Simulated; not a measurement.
**What other settings do to the phonons of H2Pb (model cell, started as rutile)**

Aim: a phonon run on H2Pb (model cell, started as rutile) at the usual settings, then tests of other inputs against it.

Calculated with an electronic-structure code; DFT PBEsol, scalar-relativistic, plane waves, PAW.

Most raw output is cut from this account.

The structure was built from a prototype and need not be the compound's stable phase.

### Step 1. Starting point

It takes space group P4_2/mnm (No. 136, tetragonal). The conventional cell has a = 4.954 Å, b = 4.954 Å, c = 3.759 Å, α = 90.00°, β = 90.00°, γ = 90.00°. Nearest to Pb lie 6 H at 2.21 to 2.28 Å. Nearest to H lie 3 Pb at 2.21 to 2.28 Å. Farther neighbours are not listed.

### Step 2. Response at finite wavevector

The cell comes from relaxations at this level that are not shown. Stability and thermal properties need the whole zone. Linear response on a 2×2×2 q mesh gives force constants as far as a supercell of that size would.

input.yaml reads:

```yaml
crystal:
  lattice:
    - [4.9543492694, 0.0, 0.0]
    - [0.0, 4.9543492694, 0.0]
    - [0.0, 0.0, 3.7593839155]
  atoms:
    - { symbol: Pb, position: [0.0, 0.0, 0.0] }
    - { symbol: Pb, position: [0.5, 0.5, 0.5] }
    - { symbol: H, position: [0.3153257571, 0.3153257571, 0.0] }
    - { symbol: H, position: [0.6846742429, 0.6846742429, 0.0] }
    - { symbol: H, position: [0.8153257571, 0.1846742429, 0.5] }
    - { symbol: H, position: [0.1846742429, 0.8153257571, 0.5] }
kpoints:
  mp_grid: { grid: [6, 6, 8] }
hamiltonian:
  xc: pbesol
scf:
  occupations: { method: methfessel_paxton, width: 0.15 }
output:
  eigenvalues: true
phonons:
  method: dfpt
  qmesh: [2, 2, 2]
  temperatures: { t_max: 1000, t_step: 50 }
  qpath:
    path:
      - [[0.0, 0.0, 0.0], [0.0, 0.5, 0.0], [0.5, 0.5, 0.0], [0.0, 0.0, 0.0], [0.0, 0.0, 0.5], [0.0, 0.5, 0.5], [0.5, 0.5, 0.5], [0.0, 0.0, 0.5]]
      - [[0.0, 0.5, 0.0], [0.0, 0.5, 0.5]]
      - [[0.5, 0.5, 0.0], [0.5, 0.5, 0.5]]
    npoints: 10
```

Started as:

```
dft run input.yaml --threads 8 --pin off --max-ram 14336MiB --backend cpu --events-out ev --progress --plain --runs-dir out
```

Wall time 83 s (8 threads of Arm Neoverse V1, shared host); peak memory 0.93 GiB.

This step gave:

* volume per atom: 15.38 Å³
* gap on the k-mesh: 0 eV
* sum-rule residual before enforcement: 1.73e-5 eV/Å²
* lowest frequency on the path: -773.3 cm⁻¹
* point group: 4/mmm
* highest frequency on the path or at a solved wavevector: 1069 cm⁻¹
* highest optical mode at the zone centre (no LO-TO term): 1069 cm⁻¹
* lowest optical zone-centre mode: -431.2 cm⁻¹
* lowest mode on the q mesh (acoustic modes at Γ apart): -773.3 cm⁻¹

Frequencies (cm⁻¹) solved at each irreducible wavevector; negative means imaginary. Frequencies by wavevector, by row:

| q in reciprocal lattice units | star | mode 1 | mode 2 | mode 3 | mode 4 | mode 16 | mode 17 | mode 18 |
| --- | --- | --- | --- | --- | --- | --- | --- | --- |
| 0 0 0 | 1 | -431.2 | -215.4 | 0 | 0 | 718.4 | 959.1 | 1069 |
| 0 0 -0.5 | 1 | -773.3 | -773.3 | -193.8 | -193.8 | 677.8 | 929.7 | 929.7 |
| 0 -0.5 0 | 2 | -209.9 | -209.9 | 37.6 | 37.6 | 752.7 | 899.7 | 899.7 |
| 0 -0.5 -0.5 | 2 | -611.2 | -611.2 | 42.6 | 42.6 | 679.7 | 973.7 | 973.7 |
| -0.5 -0.5 0 | 1 | -309.1 | -309.1 | 11.2 | 11.2 | 730.5 | 998.4 | 998.4 |
| -0.5 -0.5 -0.5 | 1 | -675 | -675 | 43 | 43 | 664.8 | 938.7 | 938.7 |

Symmetry leaves 6 wavevectors to solve. The lowest mode among them, the acoustic zeros apart, lies at q = (0, 0, -0.5) and is imaginary, 773.3i cm⁻¹, so the energy falls along it.

### Step 3. Test: Methfessel-Paxton smearing 0.05 eV

The change under test: Methfessel-Paxton smearing 0.05 eV. Smearing changes how the states near the Fermi level or the gap screen a displacement.

Changes to input.yaml since step 2:

```diff
@@ -17,3 +17,3 @@
 scf:
-  occupations: { method: methfessel_paxton, width: 0.15 }
+  occupations: { method: methfessel_paxton, width: 0.05 }
 output:
```

The job ended after 85 s (8 threads; peak memory 0.92 GiB; 11 min of CPU time).

Numbers from this step:

- sum-rule residual before enforcement: 5.24e-5 eV/Å²
- lowest frequency on the path: -686.3 cm⁻¹
- lowest optical zone-centre mode: -436.9 cm⁻¹
- lowest mode on the q mesh (acoustic modes at Γ apart): -686.3 cm⁻¹

Frequencies (cm⁻¹) solved at each irreducible wavevector; negative means imaginary. Frequencies by wavevector, by row:

| q in reciprocal lattice units | star | mode 1 | mode 2 | mode 3 | mode 4 | mode 16 | mode 17 | mode 18 |
| --- | --- | --- | --- | --- | --- | --- | --- | --- |
| 0 0 0 | 1 | -436.9 | -296.7 | 0 | 0 | 659.7 | 954.6 | 1069 |
| 0 0 -0.5 | 1 | -686.3 | -686.3 | -246.6 | -246.6 | 686.1 | 935.1 | 935.1 |
| 0 -0.5 0 | 2 | -230.6 | -230.6 | 37.7 | 37.7 | 758.3 | 904.7 | 904.7 |
| 0 -0.5 -0.5 | 2 | -545.2 | -545.2 | 43.2 | 43.2 | 703.6 | 976.2 | 976.2 |
| -0.5 -0.5 0 | 1 | -324.3 | -324.3 | -116 | -116 | 738.4 | 994.6 | 994.6 |
| -0.5 -0.5 -0.5 | 1 | -540.1 | -540.1 | 43.7 | 43.7 | 675.6 | 944.2 | 944.2 |

Patterns of degenerate modes are one choice out of their space. The modes at Γ (shares of kinetic energy by element, %) (negative means imaginary):

| mode | frequency (cm⁻¹) | symmetry | Pb % | H % |
| --- | --- | --- | --- | --- |
| 1 | -436.9 | B1u | 1 | 99 |
| 2 | -296.7 | A2u | 1 | 99 |
| 3 | 0.0 | acoustic | 99 | 1 |
| 4 | 0.0 | acoustic | 99 | 1 |
| 5 | 0.0 | acoustic | 99 | 1 |
| 6 | 53.6 | B1u | 99 | 1 |
| 7 | 79.2 | Eu | 99 | 1 |
| 8 | 79.2 | Eu | 99 | 1 |
| 9 | 142.7 | B1g | 0 | 100 |
| 10 | 345.2 | Eu | 2 | 98 |
| 11 | 345.2 | Eu | 2 | 98 |
| 12 | 433.4 | Eu | 1 | 99 |
| 13 | 433.4 | Eu | 1 | 99 |
| 14 | 578.6 | A2g | 0 | 100 |
| 15 | 659.7 | Eg | 0 | 100 |
| 16 | 659.7 | Eg | 0 | 100 |
| 17 | 954.6 | B2g | 0 | 100 |
| 18 | 1068.8 | A1g | 0 | 100 |

Displacements in mode 1 (-436.9 cm⁻¹), the largest set to 1:
```
Pb1  0.00  0.00  0.01
Pb2  0.00  0.00 -0.01
H3   0.00  0.00  1.00
H4   0.00  0.00  1.00
H5   0.00  0.00 -1.00
H6   0.00  0.00 -1.00
```

Displacements in mode 18 (1068.8 cm⁻¹), the largest set to 1:
```
Pb1  0.00  0.00  0.00
Pb2  0.00  0.00  0.00
H3  -1.00 -1.00  0.00
H4   1.00  1.00  0.00
H5  -1.00  1.00  0.00
H6   1.00 -1.00  0.00
```

With Methfessel-Paxton smearing 0.05 eV the modes on the same q mesh, paired by rank, move by up to 152.7 cm⁻¹.

### Step 4. Test: SCF threshold 0.001 eV

The change under test: SCF threshold 0.001 eV. Left out, the threshold of a response run is 1e-10 eV or tighter, since second derivatives need a tighter ground state than energies do; the typed value is looser. Against the base run the input also has a cap on SCF iterations.

Changes to input.yaml since step 3:

```diff
@@ -17,3 +17,5 @@
 scf:
-  occupations: { method: methfessel_paxton, width: 0.05 }
+  occupations: { method: methfessel_paxton, width: 0.15 }
+  max_iter: 90
+  convergence: { dr2_threshold: 0.001 }
 output:
```

The job ended after 79 s (8 threads; peak memory 0.93 GiB; 9.9 min of CPU time).

Numbers from this step:

```
sum-rule residual before enforcement                  : 0.01495 eV/Å²
lowest frequency on the path                          : -773.4 cm⁻¹
lowest optical zone-centre mode                       : -431.2 cm⁻¹
lowest mode on the q mesh (acoustic modes at Γ apart) : -773.4 cm⁻¹
```

Frequencies (cm⁻¹) solved at each irreducible wavevector; negative means imaginary. Frequencies by wavevector, by row:

| q in reciprocal lattice units | star | mode 1 | mode 2 | mode 3 | mode 4 | mode 16 | mode 17 | mode 18 |
| --- | --- | --- | --- | --- | --- | --- | --- | --- |
| 0 0 0 | 1 | -431.2 | -215.4 | 0 | 0 | 718.4 | 959.1 | 1069 |
| 0 0 -0.5 | 1 | -773.4 | -773.4 | -193.8 | -193.8 | 677.8 | 929.7 | 929.7 |
| 0 -0.5 0 | 2 | -209.9 | -209.9 | 37.6 | 37.6 | 752.7 | 899.7 | 899.7 |
| 0 -0.5 -0.5 | 2 | -611.3 | -611.3 | 42.6 | 42.6 | 679.7 | 973.7 | 973.7 |
| -0.5 -0.5 0 | 1 | -309.1 | -309.1 | 11.2 | 11.2 | 730.5 | 998.4 | 998.4 |
| -0.5 -0.5 -0.5 | 1 | -675.1 | -675.1 | 43 | 43 | 664.8 | 938.7 | 938.7 |

Patterns of degenerate modes are one choice out of their space. Modes at Γ, with each element's share of the kinetic energy (negative means imaginary):

| mode | frequency (cm⁻¹) | symmetry | Pb % | H % |
| --- | --- | --- | --- | --- |
| 1 | -431.2 | B1u | 1 | 99 |
| 2 | -215.4 | A2u | 1 | 99 |
| 3 | 0.0 | acoustic | 99 | 1 |
| 4 | 0.0 | acoustic | 99 | 1 |
| 5 | 0.0 | acoustic | 99 | 1 |
| 6 | 53.0 | B1u | 99 | 1 |
| 7 | 78.8 | Eu | 99 | 1 |
| 8 | 78.8 | Eu | 99 | 1 |
| 9 | 156.3 | B1g | 0 | 100 |
| 10 | 346.6 | Eu | 2 | 98 |
| 11 | 346.6 | Eu | 2 | 98 |
| 12 | 431.4 | Eu | 1 | 99 |
| 13 | 431.4 | Eu | 1 | 99 |
| 14 | 526.3 | A2g | 0 | 100 |
| 15 | 718.4 | Eg | 0 | 100 |
| 16 | 718.4 | Eg | 0 | 100 |
| 17 | 959.1 | B2g | 0 | 100 |
| 18 | 1068.8 | A1g | 0 | 100 |

With SCF threshold 0.001 eV the modes on the same q mesh, paired by rank, move by up to 0.1 cm⁻¹. The program converged the ground state far past the typed threshold, as a response run does, so the frequencies hardly move; the sum-rule residuals can still show it.

### Step 5. What came out

| Quantity | Value |
| --- | --- |
| highest optical mode at the zone centre (no LO-TO term), base | 1069 cm⁻¹ |
| lowest optical zone-centre mode, base | -431 cm⁻¹ |
| highest optical mode at the zone centre (no LO-TO term), Methfessel-Paxton smearing 0.05 eV | 1069 cm⁻¹ |
| lowest optical zone-centre mode, Methfessel-Paxton smearing 0.05 eV | -437 cm⁻¹ |
| highest optical mode at the zone centre (no LO-TO term), SCF threshold 0.001 eV | 1069 cm⁻¹ |
| lowest optical zone-centre mode, SCF threshold 0.001 eV | -431 cm⁻¹ |

What this shows: Of the tests that ran, the largest move (152.7 cm⁻¹) comes with Methfessel-Paxton smearing 0.05 eV. With Methfessel-Paxton smearing 0.05 eV the modes on the same q mesh, paired by rank, move by up to 152.7 cm⁻¹. With SCF threshold 0.001 eV the modes on the same q mesh, paired by rank, move by up to 0.1 cm⁻¹. The program converged the ground state far past the typed threshold, as a response run does, so the frequencies hardly move; the sum-rule residuals can still show it. The base run itself has imaginary modes: it ran to its end, but the structure is not a minimum. The q mesh stands for a supercell only 7.5 Å across, so branches between the solved wavevectors are rough. With no gap, or one that is small against the smearing, the frequencies hang on the k mesh and the smearing, most of all near Kohn anomalies. Spin-orbit coupling is left out, which can matter for the heavy elements here. The starting cell was built on a prototype and not taken from a measurement, so the phase need not exist. These are harmonic frequencies at zero temperature: anharmonic shifts, linewidths and thermal expansion are left out.

[Logs are printed without paths, hosts, clocks, repeated set-up lines and the standing remarks that a program may print on its own settings, such as how far it seeks lower states.]

[Hosts, paths, dates, database ids (printed as entryN), source tags and the programs' standing remarks are cut or masked in the printed files.]
